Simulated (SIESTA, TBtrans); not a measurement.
## Green-function transport: 17 atomic layers of GaAs(001), As-terminated, between Ag(100) leads (relaxed at zero bias, lead layers held)

A study of how the conductance of 17 atomic layers of GaAs(001), As-terminated, between Ag(100) leads (relaxed at zero bias, lead layers held) changes with the level of theory. The current runs along the third cell vector; the first and last atoms are layers of the leads.

Method: PBE, numerical atomic orbitals (DZP), PseudoDojo norm-conserving files converted to PSML; other levels are named step by step, in the first sound run; inputs show where later runs differ, in SIESTA 5.4.2 and TBtrans 5.4.2.

This is a report of a sequence of runs, with most program output left out.

## (1) Starting point

The cell holds 43 atoms: 26 Ag, 9 As and 8 Ga. Cell: a = 4.150 Å, b = 4.150 Å, c = 50.989 Å, α = 90.0°, β = 90.0°, γ = 90.0°. Regions: left electrode layer, 8 atoms (8 Ag); scattering region, 27 atoms (10 Ag, 9 As and 8 Ga); right electrode layer, 8 atoms (8 Ag). The structure's axis is c.

## (2) Relaxing the channel

Contact distances set the coupling to the leads, so they are relaxed before any transport step; the lead layers are held so that they stay copies of the electrode cell.

RELAX.fdf reads:

```
SystemLabel RELAX
NumberOfAtoms 43
NumberOfSpecies 3
%block ChemicalSpeciesLabel
  1 47 Ag
  2 33 As
  3 31 Ga
%endblock ChemicalSpeciesLabel
LatticeConstant 1.0 Ang
%block LatticeVectors
  4.150000 0.000000 0.000000
  0.000000 4.150000 0.000000
  0.000000 0.000000 50.988907
%endblock LatticeVectors
AtomicCoordinatesFormat Ang
%block AtomicCoordinatesAndAtomicSpecies
  0.000000 0.000000 1.037500 1
  2.075000 2.075000 1.037500 1
  2.075000 0.000000 3.112500 1
  0.000000 2.075000 3.112500 1
  0.000000 0.000000 5.187500 1
  2.075000 2.075000 5.187500 1
  2.075000 0.000000 7.262500 1
  0.000000 2.075000 7.262500 1
  0.000000 0.000000 9.337500 1
  2.075000 2.075000 9.337500 1
  2.075000 0.000000 11.412500 1
  0.000000 2.075000 11.412500 1
  0.000000 0.000000 13.171129 2
  2.075000 0.000000 14.581857 3
  2.075000 2.075000 15.992585 2
  0.000000 2.075000 17.403313 3
  0.000000 0.000000 18.814041 2
  2.075000 0.000000 20.224769 3
  2.075000 2.075000 21.635497 2
  0.000000 2.075000 23.046225 3
  0.000000 0.000000 24.456953 2
  2.075000 0.000000 25.867682 3
  2.075000 2.075000 27.278410 2
  0.000000 2.075000 28.689138 3
  0.000000 0.000000 30.099866 2
  2.075000 0.000000 31.510594 3
  2.075000 2.075000 32.921322 2
  0.000000 2.075000 34.332050 3
  0.000000 0.000000 35.742778 2
  2.075000 0.000000 37.501407 1
  0.000000 2.075000 37.501407 1
  0.000000 0.000000 39.576407 1
  2.075000 2.075000 39.576407 1
  2.075000 0.000000 41.651407 1
  0.000000 2.075000 41.651407 1
  0.000000 0.000000 43.726407 1
  2.075000 2.075000 43.726407 1
  2.075000 0.000000 45.801407 1
  0.000000 2.075000 45.801407 1
  0.000000 0.000000 47.876407 1
  2.075000 2.075000 47.876407 1
  2.075000 0.000000 49.951407 1
  0.000000 2.075000 49.951407 1
%endblock AtomicCoordinatesAndAtomicSpecies
XC.Functional GGA
XC.Authors PBE
PAO.BasisSize DZP
PAO.EnergyShift 0.01 Ry
PAO.SplitNorm 0.15
Mesh.Cutoff 200 Ry
ElectronicTemperature 1200 K
Spin non-polarized
MaxSCFIterations 100
SCF.MustConverge false
SCF.DM.Tolerance 0.001
SCF.H.Tolerance 0.01 eV
SCF.Mixer.Method Pulay
SCF.Mixer.Weight 0.1
SCF.Mixer.History 8
WriteMullikenPop 1
%block kgrid.MonkhorstPack
  3 0 0 0.0
  0 3 0 0.0
  0 0 1 0.0
%endblock kgrid.MonkhorstPack
MD.TypeOfRun Broyden
MD.Steps 14
MD.MaxForceTol 0.1 eV/Ang
MD.MaxDispl 0.15 Ang
Geometry.Must.Converge false
WriteForces true
WriteMDXmol true
%block Geometry.Constraints
  atom [1 -- 8]
  atom [36 -- 43]
%endblock Geometry.Constraints
```

On the command line:

```console
$ OMP_NUM_THREADS=1 mpirun -n 4 siesta RELAX.fdf > relax.out
```

Elapsed: 6.7 min, on 4 MPI ranks of Intel Xeon Platinum 8375C at 2.90GHz (Ice Lake), shared host; peak memory 1.2 GiB.

Relaxation path:

| step | energy less that of the first step (eV) |
| --- | --- |
| 1 | 0.0000 |
| 2 | -0.0228 |
| 3 | -0.1214 |
| 4 | -0.1368 |

The atoms that moved most (Å):

| atom | dx | dy | dz | length |
| --- | --- | --- | --- | --- |
| Ag31 | 0.000 | 0.000 | 0.152 | 0.152 |
| Ag11 | 0.000 | 0.000 | -0.149 | 0.149 |
| Ag12 | 0.000 | 0.000 | 0.092 | 0.092 |
| Ag30 | 0.000 | 0.000 | -0.089 | 0.089 |
| Ga14 | 0.000 | 0.000 | 0.055 | 0.055 |
| Ga28 | 0.000 | 0.000 | -0.053 | 0.053 |
| As15 | 0.000 | 0.000 | 0.033 | 0.033 |
| Ag33 | 0.000 | 0.000 | 0.033 | 0.033 |

This step gave:

- free energy: -152252.4938 eV
- Fermi energy: -2.866 eV
- orbitals: 800
- largest force component on a free atom: 0.08687 eV/Å
- geometry steps: 5

The path lists 4 of the run's 5 geometries; the energy of the last one is missing from the table. From the first geometry to the last the energy changes by -0.156 eV.

## (3) Bulk run of the lead

This step: PBE, numerical atomic orbitals (DZP), PseudoDojo norm-conserving files converted to PSML; periodic bulk run (SIESTA 5.4.2).

System of this step: principal layer of the lead. The cell holds 8 atoms: 8 Ag. Its edges and angles: a = 4.150 Å, b = 4.150 Å, c = 8.300 Å, α = 90.0°, β = 90.0°, γ = 90.0°. The structure's axis is c.

First the electrode alone: a periodic run of one principal layer, saved for the self-energies. Its Fermi level is the reference for all that follows.

ELEC.fdf reads:

```
SystemLabel ELEC
NumberOfAtoms 8
NumberOfSpecies 3
%block ChemicalSpeciesLabel
  1 47 Ag
  2 33 As
  3 31 Ga
%endblock ChemicalSpeciesLabel
LatticeConstant 1.0 Ang
%block LatticeVectors
  4.150000 0.000000 0.000000
  0.000000 4.150000 0.000000
  0.000000 0.000000 8.300000
%endblock LatticeVectors
AtomicCoordinatesFormat Ang
%block AtomicCoordinatesAndAtomicSpecies
  0.000000 0.000000 1.037500 1
  2.075000 2.075000 1.037500 1
  2.075000 0.000000 3.112500 1
  0.000000 2.075000 3.112500 1
  0.000000 0.000000 5.187500 1
  2.075000 2.075000 5.187500 1
  2.075000 0.000000 7.262500 1
  0.000000 2.075000 7.262500 1
%endblock AtomicCoordinatesAndAtomicSpecies
XC.Functional GGA
XC.Authors PBE
PAO.BasisSize DZP
PAO.EnergyShift 0.01 Ry
PAO.SplitNorm 0.15
Mesh.Cutoff 300 Ry
ElectronicTemperature 300 K
Spin non-polarized
MaxSCFIterations 200
SCF.MustConverge true
SCF.DM.Tolerance 0.0001
SCF.H.Tolerance 0.001 eV
SCF.Mixer.Method Pulay
SCF.Mixer.Weight 0.05
SCF.Mixer.History 10
WriteMullikenPop 1
%block kgrid.MonkhorstPack
  6 0 0 0.0
  0 6 0 0.0
  0 0 12 0.0
%endblock kgrid.MonkhorstPack
Diag.ParallelOverK true
TS.HS.Save true
TS.DE.Save true
```

On the command line:

```console
$ OMP_NUM_THREADS=1 mpirun -n 4 siesta ELEC.fdf > periodic.lead.out
```

Run time: 40 s. Hardware: 4 MPI ranks; peak memory 0.86 GiB.

Numbers from this step:

```yaml
free_energy: -33737.1020 eV
fermi_energy: -2.106 eV
orbitals: 152
largest_coupling_past_the_next_principal_layer: 0 eV
```

SIESTA lists orbital radii in bohr. The longest on the lead's atoms, 6.90 bohr, is 3.65 Å, so two such orbitals overlap up to 7.30 Å; the nearest atoms of layers two apart are 10.58 Å apart. The projectors of the pseudopotentials let the Hamiltonian reach a little farther than the overlap.

A principal layer may touch only the next one. The stored Hamiltonian has no element past the next layer.

## (4) The junction at zero bias, case PBE, DZP, periodic

This step: PBE, numerical atomic orbitals (DZP), PseudoDojo norm-conserving files converted to PSML; periodic run of the junction (SIESTA 5.4.2).

System of this step: 17 atomic layers of GaAs(001), As-terminated, between Ag(100) leads as built, then relaxed. The cell holds 43 atoms: 26 Ag, 9 As and 8 Ga. Cell: a = 4.150 Å, b = 4.150 Å, c = 50.989 Å, α = 90.0°, β = 90.0°, γ = 90.0°. Regions: left electrode layer, 8 atoms (8 Ag); scattering region, 27 atoms (10 Ag, 9 As and 8 Ga); right electrode layer, 8 atoms (8 Ag). The structure's axis is c.

The junction runs as a periodic cell, and its Hamiltonian is saved for the transmission.

DEV.fdf reads:

```
SystemLabel DEV
NumberOfAtoms 43
NumberOfSpecies 3
%block ChemicalSpeciesLabel
  1 47 Ag
  2 33 As
  3 31 Ga
%endblock ChemicalSpeciesLabel
LatticeConstant 1.0 Ang
%block LatticeVectors
  4.150000 0.000000 0.000000
  0.000000 4.150000 0.000000
  0.000000 0.000000 50.988907
%endblock LatticeVectors
AtomicCoordinatesFormat Ang
%block AtomicCoordinatesAndAtomicSpecies
  0.000000 0.000000 1.037500 1
  2.075000 2.075000 1.037500 1
  2.075000 0.000000 3.112500 1
  0.000000 2.075000 3.112500 1
  0.000000 0.000000 5.187500 1
  2.075000 2.075000 5.187500 1
  2.075000 0.000000 7.262500 1
  0.000000 2.075000 7.262500 1
  0.000000 0.000000 9.317613 1
  2.075000 2.075000 9.309308 1
  2.075000 0.000000 11.263455 1
  -0.000000 2.075000 11.504095 1
  -0.000000 -0.000000 13.203689 2
  2.075000 0.000000 14.637093 3
  2.075000 2.075000 16.026026 2
  0.000000 2.075000 17.419747 3
  -0.000000 0.000000 18.819820 2
  2.075000 0.000000 20.228348 3
  2.075000 2.075000 21.635569 2
  -0.000000 2.075000 23.045655 3
  -0.000000 -0.000000 24.454723 2
  2.075000 0.000000 25.864621 3
  2.075000 2.075000 27.275155 2
  -0.000000 2.075000 28.683565 3
  0.000000 0.000000 30.093358 2
  2.075000 0.000000 31.494480 3
  2.075000 2.075000 32.890342 2
  -0.000000 2.075000 34.279288 3
  0.000000 0.000000 35.716564 2
  2.075000 0.000000 37.412651 1
  0.000000 2.075000 37.652927 1
  -0.000000 0.000000 39.600203 1
  2.075000 2.075000 39.609153 1
  2.075000 -0.000000 41.660899 1
  0.000000 2.075000 41.665986 1
  0.000000 0.000000 43.726407 1
  2.075000 2.075000 43.726407 1
  2.075000 0.000000 45.801407 1
  0.000000 2.075000 45.801407 1
  0.000000 0.000000 47.876407 1
  2.075000 2.075000 47.876407 1
  2.075000 0.000000 49.951407 1
  0.000000 2.075000 49.951407 1
%endblock AtomicCoordinatesAndAtomicSpecies
XC.Functional GGA
XC.Authors PBE
PAO.BasisSize DZP
PAO.EnergyShift 0.01 Ry
PAO.SplitNorm 0.15
Mesh.Cutoff 300 Ry
ElectronicTemperature 300 K
Spin non-polarized
MaxSCFIterations 200
SCF.MustConverge true
SCF.DM.Tolerance 0.0001
SCF.H.Tolerance 0.001 eV
SCF.Mixer.Method Pulay
SCF.Mixer.Weight 0.05
SCF.Mixer.History 10
WriteMullikenPop 1
%block kgrid.MonkhorstPack
  6 0 0 0.0
  0 6 0 0.0
  0 0 2 0.0
%endblock kgrid.MonkhorstPack
%block TS.Elecs
  Left
  Right
%endblock TS.Elecs
%block TS.Elec.Left
  HS ELEC.TSHS
  DM-init bulk
  chemical-potential Left
  semi-inf-direction -A3
  electrode-position 1
  bulk true
  Eta 0.0001 eV
  Out-of-core true
  tbt.Out-of-core false
%endblock TS.Elec.Left
%block TS.Elec.Right
  HS ELEC.TSHS
  DM-init bulk
  chemical-potential Right
  semi-inf-direction +A3
  electrode-position end -1
  bulk true
  Eta 0.0001 eV
  Out-of-core true
  tbt.Out-of-core false
%endblock TS.Elec.Right
%block TS.ChemPots
  Left
  Right
%endblock TS.ChemPots
%block TS.ChemPot.Left
  mu V/2
  contour.eq
    begin
      C-Left
      T-Left
    end
%endblock TS.ChemPot.Left
%block TS.Contour.C-Left
  part circle
  from -110.0 eV + V/2 to -10 kT + V/2
  points 40
  method g-legendre
%endblock TS.Contour.C-Left
%block TS.Contour.T-Left
  part tail
  from prev to inf
  points 10
  method g-fermi
%endblock TS.Contour.T-Left
%block TS.ChemPot.Right
  mu -V/2
  contour.eq
    begin
      C-Right
      T-Right
    end
%endblock TS.ChemPot.Right
%block TS.Contour.C-Right
  part circle
  from -110.0 eV - V/2 to -10 kT - V/2
  points 40
  method g-legendre
%endblock TS.Contour.C-Right
%block TS.Contour.T-Right
  part tail
  from prev to inf
  points 10
  method g-fermi
%endblock TS.Contour.T-Right
TS.Elecs.Neglect.Principal true
TS.Contours.Eq.Pole 2.5 eV
%block TS.Contours.nEq
  neq
%endblock TS.Contours.nEq
%block TS.Contour.nEq.neq
  part line
  from -|V|/2 - 5 kT to |V|/2 + 5 kT
  delta 0.02 eV
  method mid-rule
%endblock TS.Contour.nEq.neq
Diag.ParallelOverK true
SaveElectrostaticPotential true
DM.UseSaveDM true
SolutionMethod diagon
TS.HS.Save true
```

On the command line:

```console
$ OMP_NUM_THREADS=1 mpirun -n 4 siesta DEV.fdf > periodic.scf0.out
```

It took 14 min on 4 MPI ranks; peak memory 1.9 GiB.

Numbers from this step:

```
free energy  : -152254.4206 eV
Fermi energy : -2.917 eV
orbitals     : 800
lead step    : -0.009923 eV
```

This run is periodic; the leads' self-energies come in only at the next step. Counted from each run's Fermi level, the end layer's on-site energies lie 0.0099 eV from those of the bulk electrode, a small step on average.

## (5) Transmission at zero bias, case PBE, DZP, periodic

This step: PBE, numerical atomic orbitals (DZP), PseudoDojo norm-conserving files converted to PSML; Hamiltonian of the periodic cell between leads' self-energies (TBtrans 5.4.2).

With the Hamiltonian fixed, the transmission follows on an energy grid along the real axis; no further self-consistency is needed.

TBT.fdf reads:

```
TS.Voltage 0 eV
TBT.HS DEV.TSHS
%block TBT.k
  12 0 0 0.0
  0 12 0 0.0
  0 0 1 0.0
%endblock TBT.k
%block TBT.Contour.line
  from -1.02 eV to 1.02 eV
  delta 0.04 eV
  method mid-rule
%endblock TBT.Contour.line
TBT.T.Bulk true
TBT.DOS.Gf true
TBT.T.Eig 0
TBT.Elecs.Eta 0.0001 eV
%include DEV.fdf
```

On the command line:

```console
$ OMP_NUM_THREADS=1 mpirun -n 4 tbtrans TBT.fdf > periodic.tbt0.out
```

Run time: 6.5 min. Hardware: 4 MPI ranks; peak memory 0.27 GiB.

Numbers from this step:

* transmission at the Fermi level: 0.009697
* open channels of the lead: 1.840
* conductance: 0.01029 G₀
* conductance per area: 4.63e12 S/m²

One spin. Table of transmission by energy, zero at the Fermi level:

| energy (eV) | transmission |
| --- | --- |
| -1.000 | 0.149 |
| -0.960 | 0.158 |
| -0.880 | 0.113 |
| -0.840 | 0.104 |
| -0.800 | 0.0868 |
| -0.720 | 0.0685 |
| -0.680 | 0.0443 |
| -0.640 | 0.0336 |
| -0.560 | 0.0372 |
| -0.520 | 0.0240 |
| -0.440 | 0.0236 |
| -0.400 | 0.0175 |
| -0.360 | 0.0136 |
| -0.280 | 0.00950 |
| -0.240 | 0.00925 |
| -0.200 | 0.00925 |
| -0.120 | 0.0177 |
| -0.080 | 0.0167 |
| -0.040 | 0.00989 |
| 0.000 | 0.00970 |
| 0.040 | 0.00950 |
| 0.080 | 0.00949 |
| 0.120 | 0.00962 |
| 0.200 | 0.0103 |
| 0.240 | 0.0108 |
| 0.280 | 0.0116 |
| 0.360 | 0.0138 |
| 0.400 | 0.0153 |
| 0.440 | 0.0174 |
| 0.520 | 0.0232 |
| 0.560 | 0.0271 |
| 0.640 | 0.0372 |
| 0.680 | 0.0438 |
| 0.720 | 0.0523 |
| 0.800 | 0.0790 |
| 0.840 | 0.0978 |
| 0.880 | 0.116 |
| 0.960 | 0.131 |
| 1.000 | 0.138 |

At the mean Fermi level; k in fractions of b1, b2. Transmission by k, the first 40 of 74 rows:

| k1 | k2 | weight | t |
| --- | --- | --- | --- |
| -0.4167 | 0 | 0.01389 | 0.02644 |
| -0.3333 | 0 | 0.01389 | 0.01502 |
| -0.25 | 0 | 0.01389 | 0.01152 |
| -0.1667 | 0 | 0.01389 | 0.001488 |
| -0.08333 | 0 | 0.01389 | 0.009329 |
| 0 | 0 | 0.006944 | 0.9875 |
| 0.5 | 0 | 0.006944 | 0.02594 |
| -0.4167 | 0.08333 | 0.01389 | 9.37e-4 |
| -0.3333 | 0.08333 | 0.01389 | 8.91e-4 |
| -0.25 | 0.08333 | 0.01389 | 0.00118 |
| -0.1667 | 0.08333 | 0.01389 | 7.88e-4 |
| -0.08333 | 0.08333 | 0.01389 | 0.01624 |
| 0 | 0.08333 | 0.01389 | 0.009446 |
| 0.08333 | 0.08333 | 0.01389 | 0.01624 |
| 0.1667 | 0.08333 | 0.01389 | 7.88e-4 |
| 0.25 | 0.08333 | 0.01389 | 0.00118 |
| 0.3333 | 0.08333 | 0.01389 | 8.91e-4 |
| 0.4167 | 0.08333 | 0.01389 | 9.37e-4 |
| 0.5 | 0.08333 | 0.01389 | 8.59e-4 |
| -0.4167 | 0.1667 | 0.01389 | 4.68e-6 |
| -0.3333 | 0.1667 | 0.01389 | 1.13e-5 |
| -0.25 | 0.1667 | 0.01389 | 2.98e-5 |
| -0.1667 | 0.1667 | 0.01389 | 1.48e-4 |
| -0.08333 | 0.1667 | 0.01389 | 8.00e-4 |
| 0 | 0.1667 | 0.01389 | 0.001497 |
| 0.08333 | 0.1667 | 0.01389 | 8.00e-4 |
| 0.1667 | 0.1667 | 0.01389 | 1.48e-4 |
| 0.25 | 0.1667 | 0.01389 | 2.98e-5 |
| 0.3333 | 0.1667 | 0.01389 | 1.13e-5 |
| 0.4167 | 0.1667 | 0.01389 | 4.68e-6 |
| 0.5 | 0.1667 | 0.01389 | 2.90e-6 |
| -0.4167 | 0.25 | 0.01389 | 2.10e-6 |
| -0.3333 | 0.25 | 0.01389 | 1.63e-6 |
| -0.25 | 0.25 | 0.01389 | 1.59e-6 |
| -0.1667 | 0.25 | 0.01389 | 3.00e-5 |
| -0.08333 | 0.25 | 0.01389 | 0.001168 |
| 0 | 0.25 | 0.01389 | 0.0114 |
| 0.08333 | 0.25 | 0.01389 | 0.001168 |
| 0.1667 | 0.25 | 0.01389 | 3.00e-5 |
| 0.25 | 0.25 | 0.01389 | 1.59e-6 |

Mulliken DOS an atom, one spin over height of the atomic layer and energy from the Fermi level.

Values in states/eV, 12 rows by 16 columns, each cell a mean:
```
0.111 0.099 0.084 0.055 0.042 0.035 0.036 0.035 0.036 0.035 0.040 0.051 0.076 0.095 0.108 0.119
0.115 0.096 0.076 0.045 0.032 0.023 0.022 0.021 0.022 0.023 0.029 0.041 0.067 0.091 0.108 0.121
0.118 0.094 0.070 0.038 0.023 0.015 0.012 0.011 0.011 0.014 0.021 0.032 0.060 0.088 0.111 0.133
0.119 0.111 0.070 0.035 0.019 0.011 0.008 0.007 0.007 0.010 0.016 0.029 0.056 0.103 0.113 0.127
0.124 0.163 0.091 0.042 0.018 0.009 0.006 0.005 0.005 0.008 0.014 0.028 0.055 0.128 0.117 0.136
0.112 0.114 0.066 0.035 0.017 0.008 0.006 0.005 0.005 0.007 0.014 0.028 0.051 0.112 0.110 0.115
0.125 0.175 0.091 0.047 0.025 0.014 0.012 0.012 0.011 0.014 0.023 0.038 0.064 0.187 0.128 0.125
0.127 0.212 0.102 0.047 0.024 0.012 0.008 0.007 0.007 0.011 0.021 0.038 0.064 0.230 0.134 0.118
0.137 0.210 0.106 0.069 0.041 0.025 0.021 0.019 0.018 0.024 0.040 0.056 0.079 0.241 0.149 0.146
0.104 0.143 0.081 0.056 0.039 0.029 0.031 0.032 0.027 0.030 0.039 0.046 0.064 0.153 0.109 0.109
0.112 0.200 0.113 0.087 0.075 0.066 0.075 0.087 0.066 0.072 0.074 0.075 0.086 0.216 0.122 0.104
0.125 0.231 0.138 0.122 0.109 0.098 0.104 0.118 0.090 0.102 0.109 0.110 0.115 0.268 0.139 0.110
```
Columns: height of the atomic layer (Å) from 9.31 to 41.7 (not evenly spaced); rows upwards: energy from the Fermi level (eV) from -1 to 1.

One spin. The open channels of the lead by energy, zero at the Fermi level:

| energy (eV) | open channels of the lead |
| --- | --- |
| -1.000 | 1.53 |
| -0.960 | 1.56 |
| -0.880 | 1.56 |
| -0.840 | 1.62 |
| -0.800 | 1.67 |
| -0.720 | 1.67 |
| -0.680 | 1.67 |
| -0.640 | 1.67 |
| -0.560 | 1.70 |
| -0.520 | 1.70 |
| -0.440 | 1.76 |
| -0.400 | 1.76 |
| -0.360 | 1.81 |
| -0.280 | 1.78 |
| -0.240 | 1.78 |
| -0.200 | 1.84 |
| -0.120 | 1.84 |
| -0.080 | 1.84 |
| -0.040 | 1.84 |
| 0.000 | 1.84 |
| 0.040 | 1.84 |
| 0.080 | 1.84 |
| 0.120 | 1.78 |
| 0.200 | 1.81 |
| 0.240 | 1.87 |
| 0.280 | 1.92 |
| 0.360 | 1.98 |
| 0.400 | 1.98 |
| 0.440 | 1.87 |
| 0.520 | 1.92 |
| 0.560 | 1.92 |
| 0.640 | 1.92 |
| 0.680 | 1.92 |
| 0.720 | 1.92 |
| 0.800 | 1.98 |
| 0.840 | 1.98 |
| 0.880 | 1.98 |
| 0.960 | 1.92 |
| 1.000 | 1.92 |

One spin; device region. Density of states, device against energy, zero at the Fermi level; read off at these points:

| energy (eV) | density of states, device (states/eV) |
| --- | --- |
| -1.000 | 2.82 |
| -0.920 | 4.66 |
| -0.880 | 3.59 |
| -0.800 | 2.84 |
| -0.760 | 3.50 |
| -0.720 | 2.36 |
| -0.640 | 1.94 |
| -0.600 | 1.88 |
| -0.520 | 2.05 |
| -0.440 | 2.52 |
| -0.400 | 3.43 |
| -0.360 | 2.41 |
| -0.320 | 2.33 |
| -0.240 | 2.09 |
| -0.200 | 2.34 |
| -0.160 | 2.24 |
| -0.120 | 2.33 |
| -0.040 | 1.94 |
| 0.000 | 1.67 |
| 0.040 | 1.63 |
| 0.120 | 1.73 |
| 0.160 | 1.67 |
| 0.240 | 1.87 |
| 0.280 | 2.43 |
| 0.320 | 1.91 |
| 0.360 | 2.04 |
| 0.440 | 1.59 |
| 0.520 | 1.73 |
| 0.600 | 1.76 |
| 0.640 | 1.77 |
| 0.720 | 1.80 |
| 0.800 | 1.88 |
| 0.880 | 1.96 |
| 0.920 | 1.99 |
| 1.000 | 2.07 |

The conductance is 0.0103 G0. A single transverse k-point gives 71 % of T at the Fermi level, so the value hangs on the mesh. By hand: With G0 = 2e²/h = 77.48 µS, G = 0.0103 × 77.48 µS = 0.797 µS, a resistance of 1.25 MΩ a cell. Per area that is a resistance of 0.216 Ω µm². The largest transmission lies at normal incidence, 0.99.

(Part 1 of 2 ends here.)

[Logs are printed without paths, hosts, clocks, repeated set-up lines and the standing remarks that a program may print on its own settings, such as how far it seeks lower states.]

[Hosts, paths, dates, database ids (printed as entryN), source tags and the programs' standing remarks are cut or masked in the printed files.]
